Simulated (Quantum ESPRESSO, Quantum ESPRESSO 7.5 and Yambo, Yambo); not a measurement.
# Excitons of SnSe (puckered monolayer (GeS type)): kernels and approximations

Wanted: excitons and ε₂ of SnSe (puckered monolayer (GeS type)), with cost.

Method: PBE and many-body steps on it, plane waves, in Quantum ESPRESSO 7.5 and Yambo 5.3.0.

This is a report of a sequence of runs, with most program output left out.

## 1. Starting point

The cell holds 4 atoms: 2 Sn and 2 Se. Cell: a = 4.381 Å, b = 4.296 Å, c = 14.000 Å, α = 90.0°, β = 90.0°, γ = 90.0°. Vacuum lies along c.

The structure was relaxed with PBE. The runs that relaxed it are not among those shown.

## 2. Empty states on the mesh, 4×6×1 mesh, 120 bands

This step: Quantum ESPRESSO 7.5; DFT, PBE, plane waves, norm-conserving pseudopotentials.

The sums over transitions need many empty states on a uniform mesh; this step solves for them.

Input file pw.in:

```
&control
  calculation = 'nscf'
  prefix = 'x'
  outdir = 'o'
  pseudo_dir = 'pseudo'
/
&system
  ibrav = 0
  nat = 4
  ntyp = 2
  ecutwfc = 104.0
  nbnd = 120
  force_symmorphic = .true.
/
&electrons
  conv_thr = 1e-9
  electron_maxstep = 80
  diago_full_acc = .true.
  diago_thr_init = 5e-6
/
ATOMIC_SPECIES
  Sn 118.71 Sn.upf
  Se 78.971 Se.upf
CELL_PARAMETERS angstrom
  4.3808270410 0.0000000000 0.0000000000
  0.0000000000 4.2957136340 0.0000000000
  0.0000000000 0.0000000000 14.0000000000
ATOMIC_POSITIONS crystal
  Sn 0.0736419225 0.0000000000 0.5977186340
  Se 0.5263580775 0.5000000000 0.5967975311
  Sn 0.5736419225 0.5000000000 0.4022822360
  Se 0.0263580775 0.0000000000 0.4032033388
K_POINTS automatic
  4 6 1 0 0 0
```

Run with:

```console
OMP_NUM_THREADS=1 mpirun -n 8 pw.x -nk 4 -in pw.in > pw.out
```

Run time: 50 s. Hardware: 8 MPI ranks of AMD EPYC 7R43, shared host; peak memory 2 GiB; 6.2 min of CPU time.

Numbers from this step:

```yaml
gap: 1.562 eV
k_of_the_valence_top: -0.5, 0, 0
k_of_the_conduction_bottom: 0, -0.5, 0
least_direct_gap: 1.616 eV
k_points_computed: 12
lowest_point_of_the_top_converged_band_above_the_valence_top: 24.14 eV
```

On this mesh the gap is 1.562 eV.

The density comes from a self-consistent run that is not shown.

## 3. Conversion and set-up

This step: Yambo 5.3.0; conversion and set-up on PBE, plane waves, norm-conserving pseudopotentials.

The states are converted to the many-body program's format and the q mesh is built.

Run with:

```console
(cd o/x.save; p2y > p2y.log; mv SAVE ../..); yambo > setup.log
```

## 4. Screening and self-energy, 4×6×1 mesh, 120 bands, screening to 88.4 eV

Now the one-shot GW correction: screening in the RPA, then the self-energy of the levels asked for.

This step: G0W0 on PBE, plane waves, norm-conserving pseudopotentials.

Input file gw1.in:

```
HF_and_locXC
gw0
dyson
ppa
em1d
rim_cut
rim_w
RandQpts= 3000000
RandGvec= 100 RL
CUTGeo= "slab z"
RandGvecW= 9 RL
EXXRLvcs= 104 Ry
VXCRLvcs= 416 Ry
Chimod= "HARTREE"
% BndsRnXp
 1 | 120 |
%
NGsBlkXp= 6.5 Ry
% LongDrXp
 1 | 1 | 0 |
%
% GbndRnge
 1 | 120 |
%
DysSolver= "n"
ExtendOut
PPAPntXp= 27.21138 eV
% QPkrange
 9 | 9 | 45 | 48 |
 4 | 4 | 45 | 48 |
 1 | 1 | 45 | 48 |
%
```

Run with:

```console
OMP_NUM_THREADS=2 mpirun -n 4 yambo -F gw1.in -J gw1 -C gw1 > gw1.log
```

This step gave:

| Quantity | Value |
| --- | --- |
| G0W0 gap on the points computed | 2.252 eV |
| starting gap on the mesh | 1.562 eV |
| k of the valence top | -0.5, 0, 0 |
| k of the conduction bottom | 0, -0.5, 0 |
| least direct G0W0 gap on the computed points | 2.327 eV |

The gap on the mesh goes from 1.56 eV to 2.25 eV, a correction of +0.69 eV.

The gap opens by 0.689 eV; the next steps shift the empty bands rigidly by 0.710 eV, the correction at the start's least direct gap.

## 5. Empty states on the mesh, 4×6×1 mesh, 77 bands

This step: Quantum ESPRESSO 7.5; DFT, PBE, plane waves, norm-conserving pseudopotentials.

Changes to pw.in since step 2:

```diff
@@ -11,3 +11,3 @@
   ecutwfc = 104.0
-  nbnd = 120
+  nbnd = 77
   force_symmorphic = .true.
```

Run with:

```console
OMP_NUM_THREADS=1 mpirun -n 8 pw.x -nk 4 -in pw.in > pw.out
```

The job ended after 21 s (8 MPI ranks; peak memory 1.6 GiB; 2.6 min of CPU time).

This step gave:

```yaml
gap: 1.562 eV
k_of_the_valence_top: -0.5, 0, 0
k_of_the_conduction_bottom: 0, -0.5, 0
least_direct_gap: 1.616 eV
k_points_computed: 12
lowest_point_of_the_top_converged_band_above_the_valence_top: 13.82 eV
```

On this mesh the gap is 1.562 eV.

## 6. Conversion and set-up

This step: Yambo 5.3.0; conversion and set-up on PBE, plane waves, norm-conserving pseudopotentials.

Run with:

```console
(cd o/x.save; p2y > p2y.log; mv SAVE ../..); yambo > setup.log
```

## 7. Excitons

Optical absorption needs the electron-hole interaction, solved here in a basis of vertical transitions on the mesh.

This step: Bethe-Salpeter equation on PBE with a scissors shift, plane waves, norm-conserving pseudopotentials.

Input file bse2.in:

```
optics
bss
bse
em1s
dipoles
rim_cut
rim_w
RandQpts= 3000000
RandGvec= 100 RL
CUTGeo= "slab z"
RandGvecW= 9 RL
Chimod= "HARTREE"
BSKmod= "SEX"
BSEmod= "resonant"
BSSmod= "d"
BSENGexx= 20 Ry
BSENGBlk= 4 Ry
% BSEQptR
 1 | 1 |
%
% BSEBands
 45 | 50 |
%
% BEnRange
 0 | 5 | eV
%
% BDmRange
 0.05 | 0.05 | eV
%
BEnSteps= 101
% BLongDir
 1 | 0 | 0 |
%
% BndsRnXs
 27 | 77 |
%
NGsBlkXs= 4 Ry
% LongDrXs
 1 | 1 | 0 |
%
% KfnQP_E
 0.71 | 1.0 | 1.0 |
%
WRbsWF
FFTGvecs= 47 Ry
```

Run with:

```console
OMP_NUM_THREADS=2 mpirun -n 4 yambo -F bse2.in -J bse2 -C bse2 > bse2.log
```

This step gave:

```
transitions in the window                                      : 192
direct gap of the transition levels                            : 2.326 eV
lowest state                                                   : 1.565 eV
first strong exciton (over a fiftieth of the strongest listed) : 1.586 eV
binding of the lowest state below the direct gap               : 0.7617 eV
```

The lowest state lies at 1.565 eV, 0.762 eV under the direct gap.

Lines within 3 meV are set at the lowest of them, and the highest group, which the list may cut short, is left out. Lines of the exciton spectrum (strongest = 100):

```
position (eV)  lines merged  strength, relative
        1.565             1                 0.0
        1.586             1                  19
        1.595             1                 1.1
        1.601             1                 0.0
        1.606             1                 0.0
        1.620             1                 0.3
        1.627             1                 0.0
        1.694             1                 0.0
        1.700             1                 0.7
        1.892             1                 0.0
        2.099             1                 5.3
        2.167             1                 0.0
        2.176             3                  34
        2.188             2                 0.0
        2.201             1                 1.4
        2.271             1                 0.0
        2.279             3                 100
        2.289             1                 0.0
```

The Im polarisability of the sheet has structure finer than the step of the table below, so its rows give means over 0.2 eV, whole bins alone (the curve runs from 0 to 5 eV). Peaks (eV: height): BSE 1.60: 19.5, 2.30: 112; no electron-hole interaction 3.10: 112.

Sheet polarisability (bohr); field along x; broadening 0.05 eV; transition window only. Limits: finite bands, cutoff and mesh; no spin-orbit coupling; exciton not shown settled in the k mesh. Table of Im polarisability of the sheet by photon energy; means over each step:

```
photon energy (eV)    BSE  no electron-hole interaction
               0.2  0.147                        0.0715
               0.4  0.184                        0.0828
               0.6  0.237                        0.0970
               0.8  0.319                         0.115
               1.0  0.465                         0.140
               1.2  0.797                         0.174
               1.4   2.49                         0.223
               1.6   12.0                         0.300
               1.8   3.92                         0.441
               2.0   10.1                         0.800
               2.2   66.9                          4.02
               2.4   52.3                          7.81
               2.6   18.4                          2.68
               2.8   5.38                          6.57
               3.0   1.83                          54.9
               3.2   3.65                          62.7
               3.4   1.17                          22.4
               3.6  0.600                          6.35
               3.8  0.990                          2.53
               4.0   1.36                          5.09
               4.2  0.969                          1.08
               4.4   1.37                         0.785
               4.6   2.35                          1.28
               4.8  0.571                          1.66
```

## 8. Triplet (no exchange term)

bse3.in, as its differences from bse2.in of step 7:

```diff
@@ -15,3 +15,3 @@
 BSSmod= "d"
-BSENGexx= 20 Ry
+BSENGexx= 1 RL
 BSENGBlk= 4 Ry
```

Run with:

```console
OMP_NUM_THREADS=2 mpirun -n 4 yambo -F bse3.in -J bse3,bse2_W -C bse3 > bse3.log
```

The lowest triplet lies at 1.534 eV; without spin-orbit coupling triplets are dark, so no spectrum is read.

## 9. Empty states on the mesh, 6×6×1 mesh, 77 bands

This step: Quantum ESPRESSO 7.5; DFT, PBE, plane waves, norm-conserving pseudopotentials.

Changes to pw.in since step 5:

```diff
@@ -33,2 +33,2 @@
 K_POINTS automatic
-  4 6 1 0 0 0
+  6 6 1 0 0 0
```

Run with:

```console
OMP_NUM_THREADS=1 mpirun -n 8 pw.x -nk 4 -in pw.in > pw.out
```

The job ended after 26 s (8 MPI ranks; peak memory 1.6 GiB).

Numbers from this step:

```yaml
gap: 1.515 eV
k_of_the_valence_top: 0.3333, 0, 0
k_of_the_conduction_bottom: 0, -0.5, 0
least_direct_gap: 1.616 eV
k_points_computed: 16
lowest_point_of_the_top_converged_band_above_the_valence_top: 13.78 eV
```

On this mesh the gap is 1.515 eV.

## 10. Conversion and set-up

This step: Yambo 5.3.0; conversion and set-up on PBE, plane waves, norm-conserving pseudopotentials.

Run with:

```console
(cd o/x.save; p2y > p2y.log; mv SAVE ../..); yambo > setup.log
```

## 11. k mesh (6×6×1)

This step: Bethe-Salpeter equation on PBE with a scissors shift, plane waves, norm-conserving pseudopotentials.

bse4.in, as its differences from bse3.in of step 8:

```diff
@@ -15,3 +15,3 @@
 BSSmod= "d"
-BSENGexx= 1 RL
+BSENGexx= 20 Ry
 BSENGBlk= 4 Ry
```

Run with:

```console
OMP_NUM_THREADS=2 mpirun -n 4 yambo -F bse4.in -J bse4 -C bse4 > bse4.log
```

Numbers from this step:

```yaml
transitions_in_the_window: 288
direct_gap_of_the_transition_levels: 2.326 eV
lowest_state: 1.695 eV
first_strong_exciton_over_a_fiftieth_of_the_strongest_listed: 1.705 eV
binding_of_the_lowest_state_below_the_direct_gap: 0.6311 eV
```

The lowest state lies at 1.695 eV, 0.631 eV under the direct gap.

## 12. Triplet (no exchange term)

bse5.in, as its differences from bse4.in of step 11:

```diff
@@ -15,3 +15,3 @@
 BSSmod= "d"
-BSENGexx= 20 Ry
+BSENGexx= 1 RL
 BSENGBlk= 4 Ry
```

Run with:

```console
OMP_NUM_THREADS=2 mpirun -n 4 yambo -F bse5.in -J bse5,bse4_W -C bse5 > bse5.log
```

The lowest triplet lies at 1.633 eV; without spin-orbit coupling triplets are dark, so no spectrum is read.

## 13. Empty states on the mesh, 8×8×1 mesh, 77 bands

This step: Quantum ESPRESSO 7.5; DFT, PBE, plane waves, norm-conserving pseudopotentials.

Changes to pw.in since step 9:

```diff
@@ -33,2 +33,2 @@
 K_POINTS automatic
-  6 6 1 0 0 0
+  8 8 1 0 0 0
```

Run with:

```console
OMP_NUM_THREADS=1 mpirun -n 8 pw.x -nk 4 -in pw.in > pw.out
```

Wall time 48 s (8 MPI ranks); peak memory 1.6 GiB.

Numbers from this step:

```
gap                                                           : 1.113 eV
k of the valence top                                          : 0.375, 0, 0
k of the conduction bottom                                    : 0, 0.375, 0
least direct gap                                              : 1.125 eV
k points computed                                             : 25
lowest point of the top converged band, above the valence top : 13.52 eV
```

On this mesh the gap is 1.113 eV.

## 14. Conversion and set-up

This step: Yambo 5.3.0; conversion and set-up on PBE, plane waves, norm-conserving pseudopotentials.

Run with:

```console
(cd o/x.save; p2y > p2y.log; mv SAVE ../..); yambo > setup.log
```

## 15. k mesh (8×8×1)

This step: Bethe-Salpeter equation on PBE with a scissors shift, plane waves, norm-conserving pseudopotentials.

bse6.in, as its differences from bse5.in of step 12:

```diff
@@ -15,3 +15,3 @@
 BSSmod= "d"
-BSENGexx= 1 RL
+BSENGexx= 20 Ry
 BSENGBlk= 4 Ry
@@ -24,3 +24,3 @@
 % BEnRange
- 0 | 5 | eV
+ 0 | 4 | eV
 %
@@ -29,3 +29,3 @@
 %
-BEnSteps= 101
+BEnSteps= 81
 % BLongDir
```

Run with:

```console
OMP_NUM_THREADS=2 mpirun -n 4 yambo -F bse6.in -J bse6 -C bse6 > bse6.log
```

Numbers from this step:

| Item | Value |
| --- | --- |
| transitions in the window | 512 |
| direct gap of the transition levels | 1.835 eV |
| lowest state | 1.328 eV |
| first strong exciton (over a fiftieth of the strongest listed) | 1.328 eV |
| binding of the lowest state below the direct gap | 0.5071 eV |

The lowest state lies at 1.328 eV, 0.507 eV under the direct gap.

Sheet polarisability (bohr); field along x; broadening 0.05 eV; transition window only. Limits: finite bands, cutoff and mesh; no spin-orbit coupling; exciton not shown settled in the k mesh. Table of Im polarisability of the sheet by photon energy; read off at these points:

```
photon energy (eV)    BSE  no electron-hole interaction
              0.00  0.208                         0.116
              0.10  0.233                         0.125
              0.20  0.262                         0.136
              0.30  0.298                         0.149
              0.45  0.369                         0.171
              0.55  0.435                         0.189
              0.65  0.522                         0.211
              0.75  0.646                         0.237
              0.85  0.834                         0.269
              0.95   1.15                         0.308
              1.10   2.39                         0.391
              1.20   5.79                         0.471
              1.30   29.5                         0.586
              1.35   33.2                         0.665
              1.40   14.2                         0.767
              1.50   5.20                          1.09
              1.60   4.25                          1.82
              1.75   9.43                          8.37
              1.85   21.3                          28.1
              1.95   50.1                          6.41
              2.00    107                          4.10
              2.05   74.4                          3.19
              2.15   41.9                          3.11
              2.25   43.1                          5.08
              2.35   73.2                          10.2
              2.40   52.5                          10.3
              2.50   27.5                          31.6
              2.60   15.2                          72.8
              2.70   7.79                          28.9
              2.80   9.35                          40.5
              2.90   7.36                          81.8
              3.05   5.56                          36.1
              3.15   3.34                          19.9
              3.25   3.41                          12.0
              3.35   1.72                          14.1
              3.45   2.15                          13.6
              3.55   7.02                          8.51
              3.70   6.28                          6.99
              3.80   4.04                          4.62
              3.90   3.28                          2.68
              4.00   1.14                          4.02
```

## 16. Triplet (no exchange term)

bse7.in, as its differences from bse6.in of step 15:

```diff
@@ -15,3 +15,3 @@
 BSSmod= "d"
-BSENGexx= 20 Ry
+BSENGexx= 1 RL
 BSENGBlk= 4 Ry
```

Run with:

```console
OMP_NUM_THREADS=2 mpirun -n 4 yambo -F bse7.in -J bse7,bse6_W -C bse7 > bse7.log
```

The lowest triplet lies at 1.307 eV; without spin-orbit coupling triplets are dark, so no spectrum is read.

## 17. Empty states on the mesh, 10×10×1 mesh, 77 bands

This step: Quantum ESPRESSO 7.5; DFT, PBE, plane waves, norm-conserving pseudopotentials.

Changes to pw.in since step 13:

```diff
@@ -33,2 +33,2 @@
 K_POINTS automatic
-  8 8 1 0 0 0
+  10 10 1 0 0 0
```

Run with:

```console
OMP_NUM_THREADS=1 mpirun -n 8 pw.x -nk 4 -in pw.in > pw.out
```

It took 57 s on 8 MPI ranks; peak memory 1.6 GiB; 7.6 min of CPU time.

Numbers from this step:

* gap: 0.9311 eV
* k of the valence top: 0.4, 0, 0
* k of the conduction bottom: 0, 0.4, 0
* least direct gap: 0.9454 eV
* k points computed: 36
* lowest point of the top converged band, above the valence top: 13.06 eV

On this mesh the gap is 0.931 eV.

## 18. Conversion and set-up

This step: Yambo 5.3.0; conversion and set-up on PBE, plane waves, norm-conserving pseudopotentials.

Run with:

```console
(cd o/x.save; p2y > p2y.log; mv SAVE ../..); yambo > setup.log
```

## 19. k mesh (10×10×1)

This step: Bethe-Salpeter equation on PBE with a scissors shift, plane waves, norm-conserving pseudopotentials.

bse8.in, as its differences from bse7.in of step 16:

```diff
@@ -15,3 +15,3 @@
 BSSmod= "d"
-BSENGexx= 1 RL
+BSENGexx= 20 Ry
 BSENGBlk= 4 Ry
```

Run with:

```console
OMP_NUM_THREADS=2 mpirun -n 4 yambo -F bse8.in -J bse8 -C bse8 > bse8.log
```

This step gave:

```
transitions in the window                                      : 800
direct gap of the transition levels                            : 1.655 eV
lowest state                                                   : 1.219 eV
first strong exciton (over a fiftieth of the strongest listed) : 1.219 eV
binding of the lowest state below the direct gap               : 0.4361 eV
```

The lowest state lies at 1.219 eV, 0.436 eV under the direct gap.

Sheet polarisability (bohr); field along x; broadening 0.05 eV; transition window only. Limits: finite bands, cutoff and mesh; no spin-orbit coupling; exciton not shown settled in the k mesh. Im polarisability of the sheet against photon energy; read off at these points:

```
photon energy (eV)    BSE  no electron-hole interaction
              0.00  0.236                         0.133
              0.15  0.284                         0.151
              0.30  0.351                         0.175
              0.40  0.411                         0.194
              0.55  0.545                         0.230
              0.70  0.778                         0.279
              0.85   1.28                         0.350
              0.95   2.08                         0.417
              1.10   7.73                         0.576
              1.20   41.9                         0.760
              1.25   35.4                         0.898
              1.40   4.93                          1.81
              1.50   3.35                          4.04
              1.65   4.13                          38.1
              1.80   10.8                          5.23
              1.95   41.4                          2.37
              2.05    105                          2.38
              2.20   59.0                          3.86
              2.35   30.7                          11.6
              2.50   12.1                          41.5
              2.60   18.5                          78.4
              2.65   30.7                          77.4
              2.75   12.7                          53.0
              2.90   14.7                          16.0
              3.05   10.9                          28.9
              3.15   7.52                          28.1
              3.30   3.27                          12.3
              3.45   5.15                          26.5
              3.60   5.14                          16.0
              3.70   3.96                          6.40
              3.85   1.89                          10.4
              4.00  0.924                          10.4
```

## 20. Triplet (no exchange term)

bse9.in, as its differences from bse8.in of step 19:

```diff
@@ -15,3 +15,3 @@
 BSSmod= "d"
-BSENGexx= 20 Ry
+BSENGexx= 1 RL
 BSENGBlk= 4 Ry
```

Run with:

```console
OMP_NUM_THREADS=2 mpirun -n 4 yambo -F bse9.in -J bse9,bse8_W -C bse9 > bse9.log
```

The lowest triplet lies at 1.204 eV; without spin-orbit coupling triplets are dark, so no spectrum is read.

[end of part 1 of 2]

[Paths, hosts, dates, memory and timing lines, banners, echoed tables and standing remarks are left out of the program output.]

[Logs are printed without paths, hosts, clocks, repeated set-up lines and the standing remarks that a program may print on its own settings, such as how far it seeks lower states.]

[Runs of the session that timed out or met a known fault of the program may be left out.]

[Hosts, paths, dates, database ids (printed as entryN), source tags and the programs' standing remarks are cut or masked in the printed files.]
